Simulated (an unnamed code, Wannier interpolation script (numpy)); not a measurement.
# Is 2H TiSSe monolayer topological?

Do the filled bands of 2H TiSSe monolayer carry a topological index?

Calculated with the unnamed code; PBE, plane waves, spinors with spin–orbit coupling.

Report form: the programs' logs are mostly left out.

## (1) Set-up

The cell holds 3 atoms: 1 Ti, 1 S and 1 Se. Cell: a = 3.472 Å, b = 3.472 Å, c = 16.530 Å, α = 90.0°, β = 90.0°, γ = 120.0°. own sheet built from covalent radii, 13 A of vacuum; start for a relaxation. Vacuum lies along c.

 

## (2) Coarse relaxation

The built sheet is only a guess, so atoms and in-plane cell are relaxed first, cheaply: no spin–orbit coupling and a coarse mesh. The height of the cell is held.

input.yaml reads:

```yaml
crystal:
  lattice:
    - [3.47165, 0.0, 0.0]
    - [-1.735825, 3.006537, 0.0]
    - [0.0, 0.0, 16.53]
  atoms:
    - { symbol: Ti, position: [0.0, 0.0, 0.50449093] }
    - { symbol: S, position: [0.33333333, 0.66666667, 0.60439113] }
    - { symbol: Se, position: [0.33333333, 0.66666667, 0.39111793] }
kpoints:
  mp_grid: { grid: [6, 6, 1] }
scf:
  occupations: { method: fermi_dirac, width: 0.05 }
  max_iter: 100
hamiltonian:
  xc: pbe
relax:
  adjacent_minimum: "off"
  f_tol: 0.05
  max_steps: 40
  cell: { fix: [c, alpha, beta] }
```

Command:

```console
> dft run input.yaml --threads 4 --pin off --max-ram 10240MiB --backend cpu --events-out ev --progress --plain --runs-dir out
```

Elapsed: 9.2 s, on 4 threads of Intel Xeon Platinum 8488C (Sapphire Rapids), shared host; peak memory 0.6 GiB.

The steps of the relaxation:

```tsv
step	energy less that of the first step (eV)	largest force component (eV/Å)	pressure (GPa)	volume (Å³)
1	0.0000	2.5199	-4.06	172.53
2	-0.5497	0.4624	-0.90	171.34
3	-0.5671	0.1408	0.28	167.08
4	-0.5685	0.0236	0.00	167.70
5*	-0.5683	0.0237	0.00	167.70
```

Relaxation steps marked * repeat the geometry before them on a plane-wave basis chosen anew for their cell, so energy and pressure can jump there.

Forces are held to the 6 operations that the run works with; a distortion that breaks them can't arise in this run.

```tsv
cell as run	before	after	change
a (Å)	3.472	3.423	-1.4 %
b (Å)	3.472	3.423	-1.4 %
```

The atoms that moved most (Å, along periodic axes as changes of fractional coordinates times the final cell, across vacuum about the mean position):

```tsv
atom	dx	dy	dz	length
S2	0.000	0.000	-0.216	0.216
Se3	0.000	0.000	0.196	0.196
Ti1	0.000	0.000	0.020	0.020
```

Final coordinates:

```xyz
3
Lattice="3.4227 0.0000 0.0000 -1.7113 2.9641 0.0000 0.0000 0.0000 16.5300" Properties=species:S:1:pos:R:3
Ti    0.0000    0.0000    8.3596
S     0.0000    1.9761    9.7747
Se    0.0000    1.9761    6.6607
```

## (3) Relaxation

A finer mesh and a tighter force limit carry the relaxation on; a new start also renews the basis for the changed cell.

input.yaml reads:

```yaml
crystal:
  lattice:
    - [3.4226715695, 0.0, 0.0]
    - [-1.7113357848, 2.964120528, 0.0]
    - [0.0, 0.0, 16.53]
  atoms:
    - { symbol: Ti, position: [0.0, 0.0, 0.5057210841] }
    - { symbol: S, position: [0.3333333333, 0.6666666667, 0.5913335139] }
    - { symbol: Se, position: [0.3333333333, 0.6666666667, 0.402945392] }
kpoints:
  mp_grid: { grid: [8, 8, 1] }
scf:
  occupations: { method: fermi_dirac, width: 0.05 }
  max_iter: 100
hamiltonian:
  xc: pbe
relax:
  adjacent_minimum: "off"
  f_tol: 0.01
  max_steps: 60
  cell: { fix: [c, alpha, beta] }
```

The job ended after 3.1 s (4 threads; peak memory 0.59 GiB).

Little changed from the start: no atom moved by 0.005 Å and no cell edge by 0.1 %.

## (4) The state with spin–orbit coupling, the unnamed code

Spin–orbit coupling can change the order of the bands, so the run uses two-component states.

input.yaml reads:

```yaml
crystal:
  lattice:
    - [3.4209411869, 0.0, 0.0]
    - [-1.7104705935, 2.9626219727, 0.0]
    - [0.0, 0.0, 16.53]
  atoms:
    - { symbol: Ti, position: [0.0, 0.0, 0.505819894] }
    - { symbol: S, position: [0.3333333333, 0.6666666667, 0.5913024593] }
    - { symbol: Se, position: [0.3333333333, 0.6666666667, 0.4028776368] }
kpoints:
  mp_grid: { grid: [7, 7, 1] }
  band_path:
    path:
      - [0.0, 0.0, 0.0]
      - [0.5, 0.0, 0.0]
      - [0.3333333333, 0.3333333333, 0.0]
      - [0.0, 0.0, 0.0]
    npoints: 15
scf:
  occupations: { method: fermi_dirac, width: 0.05 }
  n_extra_bands: 14
  max_iter: 120
hamiltonian:
  xc: pbe
magnetization:
  noncollinear: true
  spin_orbit: true
output:
  write_bands: true
  eigenvalues: true
checkpoint:
  write: ck
```

Elapsed: 11 s, on 4 threads; peak memory 1.1 GiB.

Numbers from this step:

```yaml
fermi_energy: -0.6994 eV
gap_the_smaller_of_mesh_and_path: 0.514 eV
```

The run, held to time reversal, converged; its Fermi energy lies at -0.70 eV on this program's zero.

## (5) Topological invariants

The run restarts from the converged density, follows the filled states over planes of the zone, and reads parities where the symmetry of the state allows it.

input.yaml, the sections that differ from step 4:

```yaml
kpoints:
  mp_grid: { grid: [7, 7, 1] }
checkpoint:
  read: ck
output:
  topological_invariants: true
# crystal, scf, hamiltonian, magnetization: as in step 4
```

Elapsed: 11 s, on 4 threads; peak memory 1.1 GiB.

Planes of the zone:

```tsv
normal	place	result
b3	centre	ν = 0
```

The Z₂ index is 0: no edge states are protected by time reversal.

## (6) Results

```
direct gap between filled and empty bands : open
Z₂ index of the sheet                     : 0
```

What this shows: The Z₂ index is 0: no edge states are protected by time reversal.

[Logs and program files are shortened in this print: banners, set-up blocks, solver, clock and traceback lines can be left out without a mark of their own.]

[Logs are printed without paths, hosts, clocks, repeated set-up lines and the standing remarks that a program may print on its own settings, such as how far it seeks lower states.]

[Hosts, paths, dates, database ids (printed as entryN), source tags and the programs' standing remarks are cut or masked in the printed files.]

[Where a cell is said to come from a database of computed structures, the database is the Materials Project.]

[Lattice constants of own cells that a recipe calls measured were typed without a cited source.]
